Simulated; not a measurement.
**Electron scattering at the Σ3 (112) boundary in fcc Ni, starting shift (0, 0.5)**

Wanted: what the Σ3 (112) boundary in fcc Ni, starting shift (0, 0.5) costs an interconnect.

Program: an electronic-structure code. Level of theory: plane-wave DFT, PBE, PAW files, collinear spin; relaxation of a bicrystal slab with its lowest layers held; PAW set soft_1, in the first sound run; inputs show where later runs differ. Results are calculated unless marked as measured.

### Step 1. The starting structure

The cell holds 28 atoms: 28 Ni. Cell: a = 2.492 Å, b = 6.104 Å, c = 30.403 Å, α = 90.0°, β = 90.0°, γ = 90.0°. It derives from Ni. built on the (1 1 2) plane; 0 overlapping atoms removed and the grains opened by 0.7 Å. Vacuum lies along c.

### Step 2. Relaxing the bicrystal

The boundary is built by mirroring the lower grain in the boundary plane and removing any atoms that overlap. A thin bicrystal slab is relaxed first, with the lowest layers held and the upper grain free to shift and open.

The input, input.yaml:

```yaml
crystal:
  lattice:
    - [2.4918442969, 0.0, 0.0]
    - [0.0, 6.1037470459, 0.0]
    - [0.0, 0.0, 30.4026706828]
  atoms:
    - { symbol: Ni, position: [0.4999999998, 0.6666666666, 0.1644592362], spin: 1.0 }
    - { symbol: Ni, position: [0.9999999998, 0.3333333333, 0.1881194434], spin: 1.0 }
    - { symbol: Ni, position: [0.4999999998, 1.0, 0.2117796506], spin: 1.0 }
    - { symbol: Ni, position: [0.9999999998, 0.6666666666, 0.2354398578], spin: 1.0 }
    - { symbol: Ni, position: [0.4999999999, 0.3333333333, 0.259100065], spin: 1.0 }
    - { symbol: Ni, position: [0.9999999999, 1.0, 0.2827602722], spin: 1.0 }
    - { symbol: Ni, position: [0.4999999999, 0.6666666666, 0.3064204794], spin: 1.0 }
    - { symbol: Ni, position: [0.9999999999, 0.3333333333, 0.3300806866], spin: 1.0 }
    - { symbol: Ni, position: [0.4999999999, 1.0, 0.3537408938], spin: 1.0 }
    - { symbol: Ni, position: [1.0, 0.6666666667, 0.377401101], spin: 1.0 }
    - { symbol: Ni, position: [0.5, 0.3333333333, 0.4010613082], spin: 1.0 }
    - { symbol: Ni, position: [0.0, 0.0, 0.4247215154], spin: 1.0 }
    - { symbol: Ni, position: [0.0, 0.5, 0.4477458085], spin: 1.0 }
    - { symbol: Ni, position: [0.5, 0.8333333333, 0.4714060157], spin: 1.0 }
    - { symbol: Ni, position: [1.0, 0.1666666667, 0.4950662229], spin: 1.0 }
    - { symbol: Ni, position: [0.4999999999, 0.5, 0.5187264301], spin: 1.0 }
    - { symbol: Ni, position: [0.9999999999, 0.8333333333, 0.5423866373], spin: 1.0 }
    - { symbol: Ni, position: [0.4999999999, 0.1666666666, 0.5660468445], spin: 1.0 }
    - { symbol: Ni, position: [0.9999999999, 0.5, 0.5897070517], spin: 1.0 }
    - { symbol: Ni, position: [0.4999999999, 0.8333333333, 0.6133672589], spin: 1.0 }
    - { symbol: Ni, position: [0.9999999998, 0.1666666666, 0.6370274661], spin: 1.0 }
    - { symbol: Ni, position: [0.4999999998, 0.5, 0.6606876733], spin: 1.0 }
    - { symbol: Ni, position: [0.9999999998, 0.8333333333, 0.6843478805], spin: 1.0 }
    - { symbol: Ni, position: [0.4999999998, 0.1666666666, 0.7080080877], spin: 1.0 }
    - { symbol: Ni, position: [0.9999999998, 0.4999999999, 0.7316682949], spin: 1.0 }
    - { symbol: Ni, position: [0.4999999997, 0.8333333333, 0.7553285021], spin: 1.0 }
    - { symbol: Ni, position: [0.9999999997, 0.1666666666, 0.7789887093], spin: 1.0 }
    - { symbol: Ni, position: [0.4999999997, 0.4999999999, 0.8026489165], spin: 1.0 }
magnetization:
  spin_polarized: true
kpoints:
  mp_grid: { grid: [9, 4, 1] }
hamiltonian:
  xc: pbe
  pseudopotentials: { kind: paw, paw: { folder: soft_1 } }
scf:
  occupations: { method: fermi_dirac, width: 0.1 }
relax:
  f_tol: 0.03
  max_steps: 80
  constraints: [{ sites: [0, 1, 2, 3, 4] }]
```

Launch:

```
dft run input.yaml --threads 4 --pin off --max-ram 15360MiB --backend cpu --events-out ev --progress --plain --runs-dir out
```

Numbers of over 12 decimals in the logs are rounded to 6 here.

The log of the run:

```text
Engine: dft, aarch64-unknown-linux-gnu
Pseudopotentials: kind: paw
Pseudopotential: Ni, paw, valence charge 18, recommended cutoff 420 eV (normal), soft_1/Ni.paw
Functional definition: PBE
  parameter kappa = 0.804
  parameter beta = 0.066725
  exchange = pbe_x(kappa = kappa, mu = beta*pi^2/3)
  correlation = pbe_c(beta = beta)
Crystal: 28 atoms, lattice volume = 462.412 Å³
Basis set: ecut = 420 eV, 8949 PW (Γ), exchange–correlation on 36×90×432 points (8 copies of the dense FFT grid, shifted against one another)
Bands: 320, of which v1, the nominal top of the filled ones, is band 252 counted from 1 (251 counted from 0)
Symmetry: 2 space group operations
Space group: Pm (ITA 6), of the structure as read, at distance tolerance 7.7e-5 Å
Magnetic group: BNS 6.18 (UNI 25), of the structure as read, at distance tolerance 7.7e-5 Å
k-points: 15 of 36 (time reversal used)
Non-local potential: Ni, projectors of the file, l = 0: 3, l = 1: 2, l = 2: 3, l = 3: 1
PAW form: soft (Blöchl's): semilocal exchange-correlation on the pseudo side does not see the compensation charge
PAW one-centre angular grid: Ni, 590 points (default); XC on 64 Gauss nodes
Initial density: superposition of atomic densities (neutral atoms: chi_scale 0, normalization atom)
Starting moments: Σ|m| = 28 μB on 28 of 28 sites
Initial wavefunctions: pseudopotential atomic-orbital guess
Functional: x = pbe(κ = 0.804, μ = 0.219515), c = pbe(β = 0.066725)
SCF iter   1: F=—  HF=-163485.701276 eV  |F-HF|=—  |Δ(HF+E_count)|=         —  Δρ=3.96e-2 (↑2.24e-2 ↓3.96e-2)  dr2=3.21e1  dr2_m=5.84e-1  M=25.189 μB ∫|m|=26.723 μB  β_m=0.30  ethr=3.10e-3  ⟨swp⟩=7.1  Hψ=39037  notcnv=0  defer=402
Mixer restart at iter 1: flushing history
preconditioner: auto → LDOS  [metal: Δε(μ)=0.002 eV  Ē_g=8.374 eV  σ=0.100 eV  W_gap=0.01  n_scr=152 (ndim 8)  ℏωp=28.9 eV  f_vac=0.307  D(μ)=46.53/eV (n_scr^D=634)]
spin=Collinear: LDOS preconditioning applied to the charge; magnetization (m = ρ↑ − ρ↓) channel mixes plain (no charge-response kernel on spin).
SCF iter   2: F=—  HF=-163486.138746 eV  |F-HF|=—  |Δ(HF+E_count)|=   4.37e-1  Δρ=1.31e-2 (↑1.31e-2 ↓1.20e-2)  dr2=2.76e0  dr2_m=1.66e-1  M=23.809 μB ∫|m|=25.808 μB  β_m=0.30  ethr=3.10e-3  ⟨swp⟩=2.1  Hψ=14885  notcnv=0  defer=1144
SCF iter   3: F=—  HF=-163494.594362 eV  |F-HF|=—  |Δ(HF+E_count)|=    8.46e0  Δρ=9.11e-3 (↑5.75e-3 ↓9.11e-3)  dr2=7.13e-1  dr2_m=1.02e-1  M=23.024 μB ∫|m|=25.235 μB  β_m=0.46  ethr=5.47e-4  ⟨swp⟩=2.2  Hψ=14163  notcnv=0  defer=1156
SCF iter   4: F=—  HF=-163503.664552 eV  |F-HF|=—  |Δ(HF+E_count)|=    9.07e0  Δρ=1.09e-2 (↑4.39e-3 ↓1.09e-2)  dr2=3.44e-1  dr2_m=2.06e-1  M=21.315 μB ∫|m|=23.989 μB  β_m=0.73  ethr=1.41e-4  ⟨swp⟩=2.5  Hψ=18677  notcnv=0  defer=1175
SCF iter   5: F=—  HF=-163506.588543 eV  |F-HF|=—  |Δ(HF+E_count)|=    2.92e0  Δρ=1.44e-2 (↑4.98e-3 ↓1.44e-2)  dr2=8.43e-1  dr2_m=2.19e-1  M=19.634 μB ∫|m|=22.498 μB  β_m=0.86  ethr=6.83e-5  ⟨swp⟩=2.3  Hψ=17538  notcnv=0  defer=1195
SCF iter   6: F=—  HF=-163506.910440 eV  |F-HF|=—  |Δ(HF+E_count)|=   3.22e-1  Δρ=6.43e-3 (↑5.59e-3 ↓6.43e-3)  dr2=1.81e-1  dr2_m=1.02e-1  M=18.552 μB ∫|m|=21.386 μB  β_m=0.93  ethr=6.83e-5  ⟨swp⟩=2.0  Hψ=18048  notcnv=0  defer=1200
SCF iter   7: F=—  HF=-163507.036977 eV  |F-HF|=—  |Δ(HF+E_count)|=         —  Δρ=8.11e-3 (↑7.91e-3 ↓8.11e-3)  dr2=5.52e-1  dr2_m=1.31e-1  M=17.787 μB ∫|m|=20.417 μB  β_m=0.93  ethr=3.59e-5  ⟨swp⟩=2.5  Hψ=19020  notcnv=0  defer=1222
SCF iter   8: F=—  HF=-163507.003241 eV  |F-HF|=—  |Δ(HF+E_count)|=   3.37e-2  Δρ=8.94e-3 (↑4.16e-3 ↓8.94e-3)  dr2=5.43e-1  dr2_m=6.86e-2  M=17.620 μB ∫|m|=20.045 μB  β_m=0.73  ethr=3.59e-5  ⟨swp⟩=2.8  Hψ=18485  notcnv=0  defer=1222
SCF iter   9: F=—  HF=-163506.921434 eV  |F-HF|=—  |Δ(HF+E_count)|=   8.18e-2  Δρ=2.54e-3 (↑1.43e-3 ↓2.54e-3)  dr2=5.53e-2  dr2_m=5.35e-3  M=17.666 μB ∫|m|=20.124 μB  β_m=0.58  ethr=3.59e-5  ⟨swp⟩=2.0  Hψ=18355  notcnv=0  defer=1216
SCF iter  10: F=—  HF=-163506.907284 eV  |F-HF|=—  |Δ(HF+E_count)|=   1.42e-2  Δρ=1.47e-3 (↑8.08e-4 ↓1.47e-3)  dr2=1.69e-2  dr2_m=1.73e-3  M=17.717 μB ∫|m|=20.186 μB  β_m=0.42  ethr=1.10e-5  ⟨swp⟩=2.2  Hψ=16142  notcnv=0  defer=1214
SCF iter  11: F=—  HF=-163506.909134 eV  |F-HF|=—  |Δ(HF+E_count)|=   1.85e-3  Δρ=4.44e-4 (↑2.23e-4 ↓4.44e-4)  dr2=3.69e-4  dr2_m=3.76e-4  M=17.676 μB ∫|m|=20.148 μB  β_m=0.71  ethr=3.35e-6  ⟨swp⟩=2.1  Hψ=13497  notcnv=0  defer=1215
SCF iter  12: F=—  HF=-163506.909475 eV  |F-HF|=—  |Δ(HF+E_count)|=   3.40e-4  Δρ=1.57e-4 (↑1.57e-4 ↓1.57e-4)  dr2=1.30e-4  dr2_m=8.69e-5  M=17.666 μB ∫|m|=20.132 μB  β_m=0.78  ethr=7.33e-8  ⟨swp⟩=2.7  Hψ=19139  notcnv=0  defer=1216
SCF iter  13: F=—  HF=-163506.909555 eV  |F-HF|=—  |Δ(HF+E_count)|=   8.06e-5  Δρ=1.79e-4 (↑1.26e-4 ↓1.79e-4)  dr2=3.21e-4  dr2_m=1.90e-5  M=17.660 μB ∫|m|=20.120 μB  β_m=0.56  ethr=2.57e-8  ⟨swp⟩=2.2  Hψ=17650  notcnv=0  defer=1217
SCF iter  14: F=—  HF=-163506.909508 eV  |F-HF|=—  |Δ(HF+E_count)|=   4.72e-5  Δρ=3.23e-5 (↑2.22e-5 ↓3.23e-5)  dr2=9.35e-6  dr2_m=6.07e-7  M=17.654 μB ∫|m|=20.113 μB  β_m=0.54  ethr=2.57e-8  ⟨swp⟩=2.1  Hψ=17356  notcnv=0  defer=1217
SCF iter  15: F=—  HF=-163506.909509 eV  |F-HF|=—  |Δ(HF+E_count)|=   7.19e-7  Δρ=7.04e-5 (↑1.69e-5 ↓7.04e-5)  dr2=1.36e-4  dr2_m=3.39e-6  M=17.657 μB ∫|m|=20.115 μB  β_m=0.53  ethr=1.85e-9  ⟨swp⟩=2.7  Hψ=15643  notcnv=0  defer=1217
SCF iter  16: F=—  HF=-163506.909508 eV  |F-HF|=—  |Δ(HF+E_count)|=   6.18e-7  Δρ=3.96e-5 (↑8.84e-6 ↓3.96e-5)  dr2=4.99e-5  dr2_m=1.11e-6  M=17.656 μB ∫|m|=20.114 μB  β_m=0.74  ethr=1.85e-9  ⟨swp⟩=1.0  Hψ=9600  notcnv=0  defer=1217
SCF iter  17: F=-163506.909496 eV  HF=-163506.909508 eV  |F-HF|=1.23e-5  |Δ(HF+E_count)|=   2.07e-8  Δρ=2.02e-5 (↑8.98e-6 ↓2.02e-5)  dr2=1.25e-5  dr2_m=1.61e-7  M=17.656 μB ∫|m|=20.114 μB  ethr=1.85e-9  ⟨swp⟩=2.3  Hψ=17477  notcnv=0
SCF 1 converged in 17 iterations: F = -163506.909496 eV  dr2 = 1.25e-5
  greatest PAW one-centre occupation: 1.001 electrons in one spin orbital (limit 2), on the Ni atom at site 27 (counted from 0), in its partial waves of l = 1
relax step   1: F+E_penalty+E_count = -163506.90949579 eV  Δ(F+E_penalty+E_count) = +0.000e0 eV  max|allowed force component| = 2.988e0 eV/Å  Δτ_max = 0.0000 Å  (17 SCF iters, dr2 threshold 2.25e-5 eV, accepted)
Initial density: handed on by an earlier stage of this run
Starting moments: Σ|m| = 28 μB on 28 of 28 sites; this step starts from the density that it was given
Initial wavefunctions: those handed on with the density
iter 1 solved again at ethr=5.41e-5 eV; its pass at ethr=3.10e-3 eV (dr2=2.73e-1 eV) is discarded
[...]
SCF iter   3: F=—  HF=-163507.843639 eV  |F-HF|=—  |Δ(HF+E_count)|=   1.33e-3  Δρ=5.93e-4 (↑5.79e-4 ↓5.93e-4)  dr2=2.49e-3  dr2_m=6.33e-4  M=17.778 μB ∫|m|=20.297 μB  β_m=0.50  ethr=9.17e-7  ⟨swp⟩=2.5  Hψ=17495  notcnv=0  defer=1088
SCF iter   4: F=—  HF=-163507.843435 eV  |F-HF|=—  |Δ(HF+E_count)|=   2.04e-4  Δρ=1.50e-4 (↑1.41e-4 ↓1.50e-4)  dr2=2.10e-4  dr2_m=5.03e-5  M=17.779 μB ∫|m|=20.298 μB  β_m=0.52  ethr=4.95e-7  ⟨swp⟩=2.5  Hψ=17024  notcnv=0  defer=1083
SCF iter   5: F=—  HF=-163507.843426 eV  |F-HF|=—  |Δ(HF+E_count)|=   9.00e-6  Δρ=8.50e-5 (↑8.50e-5 ↓7.65e-5)  dr2=8.88e-5  dr2_m=1.60e-5  M=17.779 μB ∫|m|=20.297 μB  β_m=0.54  ethr=4.17e-8  ⟨swp⟩=3.0  Hψ=18646  notcnv=0  defer=1071
SCF iter   6: F=—  HF=-163507.843422 eV  |F-HF|=—  |Δ(HF+E_count)|=   4.66e-6  Δρ=5.47e-5 (↑5.47e-5 ↓3.16e-5)  dr2=7.68e-6  dr2_m=5.96e-6  M=17.780 μB ∫|m|=20.298 μB  β_m=0.63  ethr=1.76e-8  ⟨swp⟩=2.0  Hψ=12922  notcnv=0  defer=1058
SCF iter   7: F=—  HF=-163507.843423 eV  |F-HF|=—  |Δ(HF+E_count)|=   9.90e-7  Δρ=2.31e-5 (↑2.31e-5 ↓2.22e-5)  dr2=4.96e-6  dr2_m=8.93e-7  M=17.780 μB ∫|m|=20.298 μB  β_m=0.57  ethr=1.52e-9  ⟨swp⟩=2.3  Hψ=17412  notcnv=0  defer=1055
SCF iter   8: F=—  HF=-163507.843422 eV  |F-HF|=—  |Δ(HF+E_count)|=   8.27e-7  Δρ=1.25e-5 (↑1.25e-5 ↓8.14e-6)  dr2=2.22e-6  dr2_m=2.01e-7  M=17.780 μB ∫|m|=20.298 μB  β_m=0.50  ethr=9.85e-10  ⟨swp⟩=2.1  Hψ=16886  notcnv=0  defer=1056
SCF iter   9: F=—  HF=-163507.843422 eV  |F-HF|=—  |Δ(HF+E_count)|=   2.63e-7  Δρ=5.45e-6 (↑3.66e-6 ↓5.45e-6)  dr2=3.92e-7  dr2_m=4.68e-8  M=17.780 μB ∫|m|=20.298 μB  β_m=0.46  ethr=4.40e-10  ⟨swp⟩=2.0  Hψ=13345  notcnv=0  defer=1056
SCF iter  10: F=—  HF=-163507.843422 eV  |F-HF|=—  |Δ(HF+E_count)|=   3.33e-8  Δρ=1.94e-6 (↑1.94e-6 ↓1.88e-6)  dr2=4.47e-8  dr2_m=9.60e-9  M=17.780 μB ∫|m|=20.298 μB  β_m=0.50  ethr=7.78e-11  ⟨swp⟩=2.0  Hψ=13896  notcnv=0  defer=1056
SCF iter  11: F=—  HF=-163507.843422 eV  |F-HF|=—  |Δ(HF+E_count)|=   5.47e-9  Δρ=4.82e-6 (↑1.80e-6 ↓4.82e-6)  dr2=2.87e-7  dr2_m=1.25e-8  M=17.780 μB ∫|m|=20.298 μB  β_m=0.52  ethr=8.88e-12  ⟨swp⟩=2.0  Hψ=15085  notcnv=0  defer=1056
SCF iter  12: F=-163507.843422 eV  HF=-163507.843422 eV  |F-HF|=9.18e-8  |Δ(HF+E_count)|=   1.86e-9  Δρ=2.65e-6 (↑9.10e-7 ↓2.65e-6)  dr2=9.77e-8  dr2_m=4.30e-9  M=17.780 μB ∫|m|=20.298 μB  ethr=8.88e-12  ⟨swp⟩=2.6  Hψ=25941  notcnv=0
SCF 5 converged in 12 iterations: F = -163507.843422 eV  dr2 = 9.77e-8
relax step   5: F+E_penalty+E_count = -163507.84342161 eV  Δ(F+E_penalty+E_count) = -2.363e-3 eV  max|allowed force component| = 2.629e-2 eV/Å  Δτ_max = 0.0754 Å  (12 SCF iters, accepted)
SCF converged after 12 iterations
Magnetization: 17.7802 μB (260.8901 up, 243.1099 down)
Absolute magnetization: 20.3267 μB (∫|ρ↑−ρ↓|, with the PAW one-centre terms)
Spin contamination: 0.2224 ħ² per cell (⟨S²⟩ above its minimum at these occupations)
Per-site moments (μB) at R_I (Å): [(0.763151, 1.027886), (0.730908, 1.027886), (0.699785, 1.022066), (0.667120, 1.021434), (0.671165, 1.020107), (0.663240, 1.021434), (0.658599, 1.014362), (0.646191, 1.019853), (0.644563, 1.014052), (0.658879, 1.014177), (0.660048, 0.998762), (0.675819, 0.986221), (0.680085, 0.998762), (0.651272, 0.986221), (0.665576, 1.015845), (0.644459, 1.009736), (0.636588, 1.004515), (0.659521, 1.014030), (0.636308, 1.021558), (0.651436, 1.017196), (0.656726, 1.021755), (0.649155, 1.021371), (0.673359, 1.013306), (0.676720, 1.016541), (0.664705, 0.992512), (0.694592, 1.010159), (0.728993, 1.003525), (0.755456, 0.992512)]
Free energy (F): -163507.843422 eV
Harris-Foulkes:  -163507.843422 eV  (|F-HF|=9.18e-8)
Internal energy: -163506.280544 eV  (E = F + TS)
E sigma→0 (E₀):  -163507.061983 eV
Entropy (-TS):   -1.562878 eV (-55.817 meV/atom)
Fermi energy:    10.243400 eV
--- Per-component energies (eV) ---
  E_band       = -11911.791084
  E_kinetic    = 9487.062642
  E_local      = -913960.346835  (includes V_loc(G=0)·N_el)
  E_nonlocal   = -3277.226007
  E_hartree    = 458338.489873
  E_xc         = -3148.692985
  E_vxc        = -4061.555676  (∫ρ·V_xc dr)
  E_paw        = -46391.397216  (= ΣΔE_a)
  E_vpaw       = -16776.657441  (= ΣTr[D̂ρ^β])
  E_aug_tail   = 0.027173  (compensation charges beyond the density's cutoff)
  E_ewald      = 335445.802812
  E_smearing   = -1.562878  (= −TS)
  E_closure    = -0.000000  (closes the sum)
  Σ components = -163507.843422   (vs F -163507.843422, Δ=0.00e0)
--- Forces (eV/Å), atoms counted from 1 ---
  atom   1  Ni     0.00000000    -0.16182072     0.62779879
  atom   2  Ni     0.00000000     0.14117863     0.10196443
  atom   3  Ni     0.00000000     0.04868123    -0.32756638
  atom   4  Ni     0.00000000     0.03733682    -0.31912781
  atom   5  Ni     0.00000000    -0.11709365    -0.13306386
  atom   6  Ni     0.00000000    -0.00621863    -0.01309961
  atom   7  Ni     0.00000000    -0.00413466     0.01257465
  atom   8  Ni     0.00000000     0.00094299    -0.00345929
  atom   9  Ni     0.00000000     0.00275951    -0.00154090
  atom  10  Ni     0.00000000    -0.00423957     0.02315369
  atom  11  Ni     0.00000000     0.02485621     0.02629242
  atom  12  Ni     0.00000000    -0.00958645    -0.02228432
  atom  13  Ni     0.00000000     0.01828112    -0.01403936
  atom  14  Ni     0.00000000    -0.00933167     0.00408011
  atom  15  Ni     0.00000000    -0.01047539     0.00065766
  atom  16  Ni     0.00000000     0.01108188     0.00019959
  atom  17  Ni     0.00000000     0.00688881     0.00611870
  atom  18  Ni     0.00000000     0.00399898     0.00443788
  atom  19  Ni     0.00000000     0.00363892     0.00320534
  atom  20  Ni     0.00000000     0.00575467     0.00896929
  atom  21  Ni     0.00000000     0.00469966     0.00000618
  atom  22  Ni     0.00000000     0.00491788     0.00329138
  atom  23  Ni     0.00000000     0.00507973     0.00766214
  atom  24  Ni     0.00000000     0.00569594    -0.00437352
  atom  25  Ni     0.00000000     0.00244603     0.00987924
  atom  26  Ni     0.00000000     0.00344450     0.00826612
  atom  27  Ni     0.00000000    -0.00778871     0.00241837
  atom  28  Ni     0.00000000    -0.00102655    -0.01238973
  max |Σ_I F_I| component: 3.25e-5 eV/Å
--- Relaxed structure (5 steps of the walk, 5 accepted, 0 SCFs on fresh bases) ---
  F+E_penalty+E_count = -163507.84342161 eV   max|allowed force component| = 2.629e-2 eV/Å
  atoms:
    - { symbol: Ni, position: [0.5, 0.666667, 0.1644592362] }
    - { symbol: Ni, position: [1.0, 0.333333, 0.1881194434] }
    - { symbol: Ni, position: [0.5, 1.0, 0.2117796506] }
    - { symbol: Ni, position: [1.0, 0.666667, 0.2354398578] }
    - { symbol: Ni, position: [0.5, 0.333333, 0.259100065] }
    - { symbol: Ni, position: [1.0, 0.998749, 0.282223] }
    - { symbol: Ni, position: [0.5, 0.665742, 0.306500] }
    - { symbol: Ni, position: [1.0, 0.332273, 0.329363] }
    - { symbol: Ni, position: [0.5, 0.996077, 0.352801] }
    - { symbol: Ni, position: [1.0, 0.664793, 0.378330] }
    - { symbol: Ni, position: [0.5, 0.327552, 0.399597] }
    - { symbol: Ni, position: [-1.5860328934294834e-17, 0.00222407, 0.422494] }
    - { symbol: Ni, position: [-1.5860328934294834e-17, 0.525057, 0.455191] }
    - { symbol: Ni, position: [0.5, 0.842723, 0.481480] }
    - { symbol: Ni, position: [1.0, 0.180960, 0.497930] }
    - { symbol: Ni, position: [0.5, 0.506275, 0.525297] }
    - { symbol: Ni, position: [1.0, 0.841157, 0.550299] }
    - { symbol: Ni, position: [0.5, 0.173583, 0.570867] }
    - { symbol: Ni, position: [1.0, 0.505092, 0.595940] }
    - { symbol: Ni, position: [0.5, 0.838824, 0.620292] }
    - { symbol: Ni, position: [1.0, 0.171776, 0.642431] }
    - { symbol: Ni, position: [0.5, 0.504678, 0.666556] }
    - { symbol: Ni, position: [1.0, 0.837707, 0.691062] }
    - { symbol: Ni, position: [0.5, 0.169278, 0.713251] }
    - { symbol: Ni, position: [1.0, 0.506404, 0.736935] }
    - { symbol: Ni, position: [0.5, 0.837800, 0.762880] }
    - { symbol: Ni, position: [1.0, 0.169301, 0.783185] }
    - { symbol: Ni, position: [0.5, 0.494598, 0.804598] }
```

Run time: 34 min. Hardware: 4 threads of Arm Neoverse V1, shared host; peak memory 4.9 GiB; 2.2 h of CPU time.

Step by step:

| step | energy less that of the first step (eV) | largest force component (eV/Å) |
| --- | --- | --- |
| 1 | 0.0000 | 2.9876 |
| 2 | -0.5692 | 1.6954 |
| 3 | -0.9202 | 0.1355 |
| 4 | -0.9316 | 0.0325 |
| 5 | -0.9339 | 0.0263 |

Forces are held to the 2 operations that the run works with; a distortion that breaks them can't arise in this run.

The atoms that moved most (Å):

```
atom     dx     dy     dz  length
Ni14  0.000  0.057  0.306   0.312
Ni13  0.000  0.153  0.226   0.273
Ni17  0.000  0.048  0.241   0.245
Ni26  0.000  0.027  0.230   0.231
Ni20  0.000  0.034  0.211   0.213
Ni23  0.000  0.027  0.204   0.206
Ni16  0.000  0.038  0.200   0.203
Ni19  0.000  0.031  0.189   0.192
```

This step gave:

* free energy: -163507.8434 eV
* energy at zero smearing: -163507.0620 eV
* Fermi energy: 10.24 eV
* magnetization: 17.78 μB
* absolute magnetization: 20.33 μB

The largest force component on a free atom ends at 0.026 eV/Å, under the tolerance of 0.03, after 5 steps.

(Part 1 of 3 ends here.)

[Logs are printed without paths, hosts, clocks, repeated set-up lines and the standing remarks that a program may print on its own settings, such as how far it seeks lower states.]

[Hosts, paths, dates, database ids (printed as entryN), source tags and the programs' standing remarks are cut or masked in the printed files.]
